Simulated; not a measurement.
## Dielectric response of LiF (110) films

How well do thin rocksalt LiF (110) films screen a perpendicular field?

Method: plane-wave DFT, PBEsol, built-in PAW (set soft_1); PAW set soft_1, in the first sound run; inputs show where later runs differ.

## 1. The starting structure

The cell holds 10 atoms: 5 Li and 5 F. Its edges and angles: a = 2.850 Å, b = 4.030 Å, c = 23.699 Å, α = 90.0°, β = 90.0°, γ = 90.0°. It derives from LiF (rocksalt LiF). Vacuum lies along c.

As a file:

```cif
data_structure
_symmetry_space_group_name_H-M 'P 1'
_symmetry_Int_Tables_number 1
_cell_length_a 2.8496
_cell_length_b 4.0300
_cell_length_c 23.6993
_cell_angle_alpha 90.000
_cell_angle_beta 90.000
_cell_angle_gamma 90.000
_cell_volume 272.16
loop_
_atom_site_label
_atom_site_type_symbol
_atom_site_fract_x
_atom_site_fract_y
_atom_site_fract_z
_atom_site_occupancy
Li1 Li 0.50000 0.50000 0.37976 1
F2 F 0.50000 0.00000 0.37976 1
Li3 Li 0.00000 0.00000 0.43988 1
F4 F 0.00000 0.50000 0.43988 1
Li5 Li 0.50000 0.50000 0.50000 1
F6 F 0.50000 0.00000 0.50000 1
Li7 Li 0.00000 0.00000 0.56012 1
F8 F 0.00000 0.50000 0.56012 1
Li9 Li 0.50000 0.50000 0.62024 1
F10 F 0.50000 0.00000 0.62024 1
```

## 2. Relaxing the film, 10 atoms, units 5

The structure is relaxed first, because levels and dipoles at a surface follow the positions of the outer atoms.

The input, input.yaml:

```yaml
crystal:
  lattice:
    - [2.84964033, 0.0, 0.0]
    - [0.0, 4.03, 0.0]
    - [0.0, 0.0, 23.6992806564]
  atoms:
    - { symbol: Li, position: [0.5, 0.5, 0.3797583619] }
    - { symbol: F, position: [0.5, 0.0, 0.3797583619] }
    - { symbol: Li, position: [0.0, 0.0, 0.4398791809] }
    - { symbol: F, position: [0.0, 0.5, 0.4398791809] }
    - { symbol: Li, position: [0.5, 0.5, 0.5] }
    - { symbol: F, position: [0.5, 0.0, 0.5] }
    - { symbol: Li, position: [0.0, 0.0, 0.5601208191] }
    - { symbol: F, position: [0.0, 0.5, 0.5601208191] }
    - { symbol: Li, position: [0.5, 0.5, 0.6202416381] }
    - { symbol: F, position: [0.5, 0.0, 0.6202416381] }
kpoints:
  mp_grid: { grid: [10, 6, 1] }
hamiltonian:
  xc: pbesol
  pseudopotentials: { kind: paw, paw: { folder: soft_1 }, xc_functional: pbe }
scf:
  occupations: { method: fixed }
  convergence: { dr2_threshold: 1.0e-09 }
efield:
  axis: 3
  dipole_correction: true
  ramp_position: 0.97
  ramp_width: 0.06
relax:
  f_tol: 0.003
  max_steps: 100
output:
  write_potential: true
  write_density: true
  volumetric_format: npy
```

Started as:

```console
> dft run input.yaml --threads 4 --pin off --max-ram 8192MiB --backend cpu --events-out ev --progress --plain --runs-dir out
```

Numbers of over 12 decimals in the logs are rounded to 6 here.

The program printed:

```text
Engine: dft, aarch64-unknown-linux-gnu
Pseudopotentials: kind: paw
Pseudopotential: Li, paw, valence charge 3, recommended cutoff 420 eV (normal), soft_1/Li.paw
Pseudopotential: F, paw, valence charge 7, recommended cutoff 420 eV (normal), soft_1/F.paw
Functional definition: PBEsol
  exchange = pbesol_x
  correlation = pbesol_c
Crystal: 10 atoms, lattice volume = 272.164 Å³
Basis set: ecut = 420 eV, 5335 PW (Γ), exchange–correlation on 40×54×320 points (8 copies of the dense FFT grid, shifted against one another)
Bands: 35, of which v1, the nominal top of the filled ones, is band 25 counted from 1 (24 counted from 0)
Symmetry: 4 space group operations
k-points: 24 of 60
Non-local potential: Li, projectors of the file, l = 0: 3, l = 1: 2, l = 2: 1
Non-local potential: F, projectors of the file, l = 0: 2, l = 1: 2, l = 2: 1
PAW form: soft (Blöchl's): semilocal exchange-correlation on the pseudo side does not see the compensation charge
PAW frozen core: F, regenerated for the run's functional, and the local potential with it (the file was generated under x = pbe(κ = 0.804, μ = 0.219515), c = pbe(β = 0.066725))
PAW one-centre angular grid: Li, 110 points (default); XC on 64 Gauss nodes
PAW one-centre angular grid: F, 110 points (default); XC on 64 Gauss nodes
Initial density: superposition of atomic densities (neutral atoms: chi_scale 0, normalization atom)
Initial wavefunctions: pseudopotential atomic-orbital guess
Functional: x = pbesol(κ = 0.804, μ = 0.123457), c = pbesol(β = 0.046)
SCF iter   1: F=—  HF=-5035.266971 eV  |F-HF|=—  |Δ(HF+E_count)|=         —  Δρ=5.90e-2  dr2=1.10e1  ethr=3.10e-3  p=0.000 e·Å  D=2.10e-14 V/Å  ΔV_dip=-0.00 eV  dr2_dipole=2.19e-10  V_vac-E_F(+/−)=14.45/14.45 eV  ⟨swp⟩=5.5  Hψ=3388  notcnv=0  defer=178
efield: sawtooth ramp at fractional position 0.9700 (set: `efield.ramp_position`, or a place that a band, a saddle search or an elastic batch's reference lends), width 0.0600; the density the first Hamiltonian is built on has a dipole p = 0.000 e·Å; the dipole correction subtracts the counter field D = 2.10e-14 V/Å, which shifts the + side's vacuum level by -0.00 eV against the − side's; the planar-averaged density in the ramp window peaks in size at 7.8e-9 e/Å³
preconditioner: auto → Resta (q_TF=auto, 2.057 Å⁻¹)  ε∞=1.5  [insulator: Δε(μ)=8.842 eV  Ē_g=19.848 eV  n_scr=36 (ndim 8)  ℏωp=14.2 eV  f_vac=0.593  ε∞_Penn≈1.5  vacuum switching on, ρ_ref=2.9e-2 e/Å³]
SCF iter   2: F=—  HF=-5031.775224 eV  |F-HF|=—  |Δ(HF+E_count)|=    3.49e0  Δρ=3.17e-2  dr2=1.25e0  ethr=3.10e-3  p=0.000 e·Å  D=6.85e-6 V/Å  ΔV_dip=-0.00 eV  dr2_dipole=4.75e-11  V_vac-E_F(+/−)=8.54/8.54 eV  ⟨swp⟩=3.3  Hψ=1921  notcnv=0  defer=180  κ⁻¹=1.0e0(r=1)
SCF iter   3: F=—  HF=-5031.462400 eV  |F-HF|=—  |Δ(HF+E_count)|=   3.13e-1  Δρ=8.41e-3  dr2=2.50e-1  ethr=2.51e-3  p=0.000 e·Å  D=3.85e-6 V/Å  ΔV_dip=-0.00 eV  dr2_dipole=3.36e-11  V_vac-E_F(+/−)=8.06/8.06 eV  ⟨swp⟩=2.0  Hψ=1199  notcnv=0  defer=186
density mixer auto → msr1: gapped (density of states about μ 0.00 of a free-electron gas's, 36 screened modes)
SCF iter   4: F=—  HF=-5031.441895 eV  |F-HF|=—  |Δ(HF+E_count)|=   2.05e-2  Δρ=2.56e-3  dr2=1.12e-2  ethr=4.99e-4  p=-0.000 e·Å  D=-2.93e-7 V/Å  ΔV_dip=0.00 eV  dr2_dipole=4.25e-13  V_vac-E_F(+/−)=6.42/6.42 eV  ⟨swp⟩=2.5  Hψ=1363  notcnv=0  defer=189
SCF iter   5: F=—  HF=-5031.442445 eV  |F-HF|=—  |Δ(HF+E_count)|=   5.50e-4  Δρ=1.17e-3  dr2=2.18e-3  ethr=2.24e-5  p=0.000 e·Å  D=5.22e-8 V/Å  ΔV_dip=-0.00 eV  dr2_dipole=3.07e-13  V_vac-E_F(+/−)=6.52/6.52 eV  ⟨swp⟩=2.7  Hψ=1239  notcnv=0  defer=192
SCF iter   6: F=—  HF=-5031.442780 eV  |F-HF|=—  |Δ(HF+E_count)|=   3.35e-4  Δρ=2.48e-4  dr2=1.05e-4  ethr=4.36e-6  p=-0.000 e·Å  D=-3.83e-8 V/Å  ΔV_dip=0.00 eV  dr2_dipole=3.34e-14  V_vac-E_F(+/−)=6.49/6.49 eV  ⟨swp⟩=2.1  Hψ=1171  notcnv=0  defer=192
SCF iter   7: F=—  HF=-5031.442851 eV  |F-HF|=—  |Δ(HF+E_count)|=   7.12e-5  Δρ=9.03e-5  dr2=2.28e-5  ethr=2.10e-7  p=-0.000 e·Å  D=-2.81e-7 V/Å  ΔV_dip=0.00 eV  dr2_dipole=1.78e-13  V_vac-E_F(+/−)=6.46/6.46 eV  ⟨swp⟩=2.0  Hψ=1269  notcnv=0  defer=192
SCF iter   8: F=—  HF=-5031.442848 eV  |F-HF|=—  |Δ(HF+E_count)|=   3.39e-6  Δρ=3.24e-5  dr2=2.36e-6  ethr=4.57e-8  p=-0.000 e·Å  D=-1.10e-7 V/Å  ΔV_dip=0.00 eV  dr2_dipole=2.54e-15  V_vac-E_F(+/−)=6.47/6.47 eV  ⟨swp⟩=2.0  Hψ=1105  notcnv=0  defer=177
SCF iter   9: F=—  HF=-5031.442863 eV  |F-HF|=—  |Δ(HF+E_count)|=   1.49e-5  Δρ=3.82e-6  dr2=2.28e-8  ethr=4.73e-9  p=-0.000 e·Å  D=-7.64e-8 V/Å  ΔV_dip=0.00 eV  dr2_dipole=1.02e-15  V_vac-E_F(+/−)=6.47/6.47 eV  ⟨swp⟩=2.0  Hψ=1248  notcnv=0  defer=146
SCF iter  10: F=—  HF=-5031.442863 eV  |F-HF|=—  |Δ(HF+E_count)|=   5.15e-8  Δρ=7.96e-7  dr2=1.41e-9  ethr=4.55e-11  p=-0.000 e·Å  D=-5.95e-8 V/Å  ΔV_dip=0.00 eV  dr2_dipole=1.11e-14  V_vac-E_F(+/−)=6.47/6.47 eV  ⟨swp⟩=2.0  Hψ=1359  notcnv=0  defer=146
SCF iter  11: F=-5031.442863 eV  HF=-5031.442863 eV  |F-HF|=0.00e0  |Δ(HF+E_count)|=   2.05e-9  Δρ=1.33e-7  dr2=3.36e-11  ethr=2.00e-12  p=0.000 e·Å  D=2.71e-8 V/Å  ΔV_dip=-0.00 eV  dr2_dipole=1.97e-15  V_vac-E_F(+/−)=6.47/6.47 eV  ⟨swp⟩=7.0  Hψ=4008  notcnv=0
SCF 1 converged in 11 iterations: F = -5031.442863 eV  dr2 = 3.36e-11
  greatest PAW one-centre occupation: 1.000 electrons in one spin orbital (limit 2), on the Li atom at site 2 (counted from 0), in its partial waves of l = 0
relax step   1: F+E_penalty+E_count = -5031.44286280 eV  Δ(F+E_penalty+E_count) = +0.000e0 eV  max|allowed force component| = 7.076e-1 eV/Å  Δτ_max = 0.0000 Å  (11 SCF iters, accepted)
Initial density: handed on by an earlier stage of this run
Initial wavefunctions: those handed on with the density
iter 1 solved again at ethr=1.25e-5 eV; its pass at ethr=3.10e-3 eV (dr2=6.23e-3 eV) is discarded
SCF iter   1: F=—  HF=-5031.523349 eV  |F-HF|=—  |Δ(HF+E_count)|=         —  Δρ=1.09e-3  dr2=6.34e-3  ethr=1.25e-5  p=0.000 e·Å  D=2.71e-8 V/Å  ΔV_dip=-0.00 eV  dr2_dipole=1.89e-14  V_vac-E_F(+/−)=6.52/6.52 eV  ⟨swp⟩=2.1  Hψ=3203  notcnv=0  defer=192
efield: sawtooth ramp at fractional position 0.9700 (set: `efield.ramp_position`, or a place that a band, a saddle search or an elastic batch's reference lends), width 0.0600; the density the first Hamiltonian is built on has a dipole p = 0.000 e·Å; the dipole correction subtracts the counter field D = 2.71e-8 V/Å, which shifts the + side's vacuum level by -0.00 eV against the − side's; the planar-averaged density in the ramp window peaks in size at 6.0e-7 e/Å³
[...]
SCF iter   8: F=—  HF=-5031.605743 eV  |F-HF|=—  |Δ(HF+E_count)|=   6.11e-8  Δρ=1.18e-6  dr2=1.96e-9  ethr=7.19e-11  p=0.000 e·Å  D=6.79e-8 V/Å  ΔV_dip=-0.00 eV  dr2_dipole=4.31e-15  V_vac-E_F(+/−)=7.17/7.17 eV  ⟨swp⟩=2.0  Hψ=1165  notcnv=0  defer=192  κ⁻¹=1.5e-7(r=7)
SCF iter   9: F=-5031.605743 eV  HF=-5031.605743 eV  |F-HF|=2.62e-10  |Δ(HF+E_count)|=   4.49e-9  Δρ=5.22e-7  dr2=3.77e-10  ethr=2.00e-12  p=0.000 e·Å  D=9.55e-8 V/Å  ΔV_dip=-0.00 eV  dr2_dipole=1.95e-14  V_vac-E_F(+/−)=7.17/7.17 eV  ⟨swp⟩=7.8  Hψ=4201  notcnv=0
SCF 3 converged in 9 iterations: F = -5031.605743 eV  dr2 = 3.77e-10
relax step   3: F+E_penalty+E_count = -5031.60574289 eV  Δ(F+E_penalty+E_count) = -7.751e-2 eV  max|allowed force component| = 6.656e-2 eV/Å  Δτ_max = 0.1271 Å  (9 SCF iters, accepted)
[...]
relax step   4: F+E_penalty+E_count = -5031.60840954 eV  Δ(F+E_penalty+E_count) = -2.667e-3 eV  max|allowed force component| = 1.322e-2 eV/Å  Δτ_max = 0.0237 Å  (7 SCF iters, accepted)
SCF iter   1: F=—  HF=-5031.608466 eV  |F-HF|=—  |Δ(HF+E_count)|=         —  Δρ=1.13e-4  dr2=9.01e-5  ethr=5.26e-7  p=-0.000 e·Å  D=-8.63e-8 V/Å  ΔV_dip=0.00 eV  dr2_dipole=5.30e-15  V_vac-E_F(+/−)=7.16/7.16 eV  ⟨swp⟩=2.0  Hψ=1681  notcnv=0  defer=192
efield: sawtooth ramp at fractional position 0.9700 (set: `efield.ramp_position`, or a place that a band, a saddle search or an elastic batch's reference lends), width 0.0600; the density the first Hamiltonian is built on has a dipole p = -0.000 e·Å; the dipole correction subtracts the counter field D = -8.63e-8 V/Å, which shifts the + side's vacuum level by +0.00 eV against the − side's; the planar-averaged density in the ramp window peaks in size at 1.8e-6 e/Å³
preconditioner: auto → Resta (q_TF=auto, 2.057 Å⁻¹)  ε∞=1.7  [insulator: Δε(μ)=6.201 eV  Ē_g=16.467 eV  n_scr=36 (ndim 8)  ℏωp=14.2 eV  f_vac=0.668  ε∞_Penn≈1.7  vacuum switching on, ρ_ref=2.0e-2 e/Å³]
SCF iter   2: F=—  HF=-5031.608428 eV  |F-HF|=—  |Δ(HF+E_count)|=   3.76e-5  Δρ=4.25e-5  dr2=1.18e-5  ethr=1.80e-7  p=-0.000 e·Å  D=-5.94e-8 V/Å  ΔV_dip=0.00 eV  dr2_dipole=1.38e-14  V_vac-E_F(+/−)=7.15/7.15 eV  ⟨swp⟩=2.0  Hψ=1180  notcnv=0  defer=119  κ⁻¹=1.0e0(r=1)
density mixer auto → broyden: gapped, where msr1 would fit the directions that read negative (density of states about μ 0.00 of a free-electron gas's, 36 screened modes)
SCF iter   3: F=—  HF=-5031.608424 eV  |F-HF|=—  |Δ(HF+E_count)|=   4.31e-6  Δρ=1.12e-5  dr2=1.83e-7  ethr=2.35e-8  p=0.000 e·Å  D=3.24e-9 V/Å  ΔV_dip=-0.00 eV  dr2_dipole=5.90e-15  V_vac-E_F(+/−)=7.15/7.15 eV  ⟨swp⟩=2.0  Hψ=1106  notcnv=0  defer=103  κ⁻¹=1.9e-2(r=2)
SCF iter   4: F=—  HF=-5031.608443 eV  |F-HF|=—  |Δ(HF+E_count)|=   1.91e-5  Δρ=5.31e-6  dr2=3.92e-8  ethr=3.66e-10  p=0.000 e·Å  D=2.62e-8 V/Å  ΔV_dip=-0.00 eV  dr2_dipole=3.26e-16  V_vac-E_F(+/−)=7.15/7.15 eV  ⟨swp⟩=2.0  Hψ=1117  notcnv=0  defer=99  κ⁻¹=1.0e-3(r=3)
SCF iter   5: F=—  HF=-5031.608443 eV  |F-HF|=—  |Δ(HF+E_count)|=   2.34e-8  Δρ=1.06e-6  dr2=1.11e-9  ethr=7.84e-11  p=0.000 e·Å  D=1.79e-8 V/Å  ΔV_dip=-0.00 eV  dr2_dipole=1.65e-14  V_vac-E_F(+/−)=7.15/7.15 eV  ⟨swp⟩=2.0  Hψ=1114  notcnv=0  defer=99  κ⁻¹=6.0e-5(r=4)
SCF iter   6: F=-5031.608443 eV  HF=-5031.608443 eV  |F-HF|=2.18e-10  |Δ(HF+E_count)|=  6.46e-11  Δρ=5.18e-7  dr2=2.18e-10  ethr=2.00e-12  p=0.000 e·Å  D=5.52e-8 V/Å  ΔV_dip=-0.00 eV  dr2_dipole=3.40e-15  V_vac-E_F(+/−)=7.15/7.15 eV  ⟨swp⟩=7.0  Hψ=3902  notcnv=0
SCF 5 converged in 6 iterations: F = -5031.608443 eV  dr2 = 2.18e-10
relax step   5: F+E_penalty+E_count = -5031.60844285 eV  Δ(F+E_penalty+E_count) = -3.331e-5 eV  max|allowed force component| = 1.998e-3 eV/Å  Δτ_max = 0.0029 Å  (6 SCF iters, accepted)
NSCF: frozen V_eff on 24 k-points
the band table was solved once a step of the walk had ended and its energy, with any forces and stress, was formed, with the checks that follow a solve (5597 applications of the Hamiltonian). They found nothing against the state; the energy, forces and stress were not computed again (output.eigenvalues in the input reference)
WARN: The output density's exchange-correlation potential varies sharply where the density is thin. Do not read a vacuum level from v_tot or v_xc, or from such a field of the output density. On a cell that repeats whose density bears no net charge and no dipole along the vacuum's axis use v_es (v_loc + v_h of the components); under efield.dipole_correction with no amplitude use v_es + v_field, which holds any externa [...]
SCF converged after 6 iterations
Stability not checked: this state was not tested for a lower state beside it, because the mixer in use, unlike msr1, does not test its closes by its own steps (another_mixer; see scf.mixing.algorithm and scf.lower_state_search)
Free energy (F): -5031.608443 eV
Harris-Foulkes:  -5031.608443 eV  (|F-HF|=2.18e-10)
Internal energy: -5031.608443 eV  (E = F + TS)
E sigma→0 (E₀):  -5031.608443 eV
Fermi energy:    -4.522265 eV
Dipole field:    D = 0.000000 V/Å  (p = 0.000000 e·Å, saw-weighted, corrected)
Work function:   Φ+ = 7.1477 eV   Φ− = 7.1477 eV
Levels:          The Fermi level and band energies are counted from a zero that moves with the ramp; work functions are not
--- Per-component energies (eV) ---
  E_band       = -884.814730
  E_kinetic    = 1075.951786
  E_local      = -42493.923061  (includes V_loc(G=0)·N_el)
  E_nonlocal   = 340.404467
  E_hartree    = 20596.100125
  E_xc         = -428.207824
  E_vxc        = -553.041159  (∫ρ·V_xc dr)
  E_paw        = -1104.145130  (= ΣΔE_a)
  E_vpaw       = -446.411768  (= ΣTr[D̂ρ^β])
  E_aug_tail   = 0.004844  (compensation charges beyond the density's cutoff)
  E_efield     = 0.000000  (sawtooth field / dipole correction)
  E_vefield    = 0.000000  (∫n·V_field dr)
  E_ewald      = 16981.994135
  E_core_change = 0.212213  (= ΣΔE_core)
  E_smearing   = -0.000000  (= −TS)
  E_closure    = 0.000000  (closes the sum)
  Σ components = -5031.608443   (vs F -5031.608443, Δ=0.00e0)
--- Forces (eV/Å), atoms counted from 1 ---
  atom   1  Li     0.00000000     0.00000000     0.00134134
  atom   2  F      0.00000000     0.00000000    -0.00176481
  atom   3  Li     0.00000000     0.00000000     0.00180411
  atom   4  F      0.00000000     0.00000000    -0.00199727
  atom   5  Li     0.00000000     0.00000000    -0.00000042
  atom   6  F      0.00000000     0.00000000     0.00000064
  atom   7  Li     0.00000000     0.00000000    -0.00180468
  atom   8  F      0.00000000     0.00000000     0.00199804
  atom   9  Li     0.00000000     0.00000000    -0.00134167
  atom  10  F      0.00000000     0.00000000     0.00176487
  max |Σ_I F_I| component: 1.53e-7 eV/Å
--- Band table (eV; the first three rows and the last of 24) ---
  k-point 0: bands = [... 21 lower, -5.1517, -5.0422, -4.5224, -4.5223, 1.6676, 1.7180, 2.7659, 3.3177, ... 6 higher]
  k-point 1: bands = [... 21 lower, -5.1777, -5.0350, -4.5346, -4.5298, 1.9113, 1.9481, 3.0225, 3.5649, ... 6 higher]
  k-point 2: bands = [... 21 lower, -5.1809, -5.0423, -4.5600, -4.5427, 2.5960, 2.6140, 3.7821, 4.2866, ... 6 higher]
  k-point 23: bands = [... 21 lower, -5.3214, -5.3187, -5.2910, -4.7983, 4.7432, 5.3528, 6.2932, 7.5700, ... 6 higher]
--- Relaxed structure (5 steps of the walk, 5 accepted, 0 SCFs on fresh bases) ---
  F+E_penalty+E_count = -5031.60844285 eV   max|allowed force component| = 1.998e-3 eV/Å
  atoms:
    - { symbol: Li, position: [0.5, 0.500000, 0.387606] }
    - { symbol: F, position: [0.5, 0.0, 0.382574] }
    - { symbol: Li, position: [0.0, 0.0, 0.437007] }
    - { symbol: F, position: [0.0, 0.500000, 0.439353] }
    - { symbol: Li, position: [0.5, 0.500000, 0.500000] }
    - { symbol: F, position: [0.5, 0.0, 0.500000] }
    - { symbol: Li, position: [0.0, 0.0, 0.562993] }
    - { symbol: F, position: [0.0, 0.500000, 0.560647] }
    - { symbol: Li, position: [0.5, 0.500000, 0.612394] }
    - { symbol: F, position: [0.5, 0.0, 0.617426] }
```

Run time: 24 s. Hardware: 4 threads of Arm Neoverse V1, shared host; peak memory 0.54 GiB.

Relaxation path:

```tsv
step	energy less that of the first step (eV)	largest force component (eV/Å)
1	0.0000	0.7076
2	-0.0854	0.3789
3	-0.1629	0.0666
4	-0.1655	0.0132
5	-0.1656	0.0020
```

Forces are held to the 4 operations that the run works with; a distortion that breaks them can't arise in this run.

The atoms that moved most (Å):

```tsv
atom	dx	dy	dz	length
Li1	0.000	0.000	0.186	0.186
Li9	0.000	0.000	-0.186	0.186
Li7	0.000	0.000	0.068	0.068
Li3	0.000	0.000	-0.068	0.068
F2	0.000	0.000	0.067	0.067
F10	0.000	0.000	-0.067	0.067
F4	0.000	0.000	-0.012	0.012
F8	0.000	0.000	0.012	0.012
```

Numbers from this step:

```
gap on the k-mesh             : 6.190 eV
dipole along the normal       : 1.84e-7 e·Å
ionisation energy, upper face : 7.148 eV
electron affinity, upper face : 0.9578 eV
```

Running mean over 1.425 Å of the planar mean; the ramp of the sawtooth is left out. The electron's electrostatic potential energy less the highest filled level by z:

```tsv
z (Å)	electron's electrostatic potential energy less the highest filled level (eV)
3.0	7.15
3.5	7.15
4.0	7.15
4.5	7.15
5.0	7.15
5.5	7.15
6.0	7.15
6.5	7.14
7.0	7.11
7.5	6.97
8.0	5.96
8.5	2.82
9.0	0.292
9.5	-0.873
10.0	-0.989
10.5	-0.249
11.0	0.101
11.5	0.0936
12.0	0.0423
12.5	0.138
13.0	-0.0709
13.5	-0.700
14.0	-1.09
14.5	-0.228
15.0	1.55
15.5	4.87
16.0	6.80
16.5	7.08
17.0	7.13
17.5	7.14
18.0	7.15
18.5	7.15
19.0	7.15
19.5	7.15
20.0	7.15
20.5	7.15
```

The relaxation took 5 steps and lowered the energy by 0.17 eV; the largest force on the free atoms ends at 0.0020 eV/Å.

The gap is 6.19 eV, with the valence edge 7.15 eV and the conduction edge 0.96 eV under the upper vacuum level.

(Part 1 of 4 ends here.)

[Logs are printed without paths, hosts, clocks, repeated set-up lines and the standing remarks that a program may print on its own settings, such as how far it seeks lower states.]

[Hosts, paths, dates, database ids (printed as entryN), source tags and the programs' standing remarks are cut or masked in the printed files.]

[Maps of the electrostatic potential energy from the program leave out the sawtooth potential of an applied field or a dipole correction, so their vacuum need not be flat; planar profiles and work functions include it.]
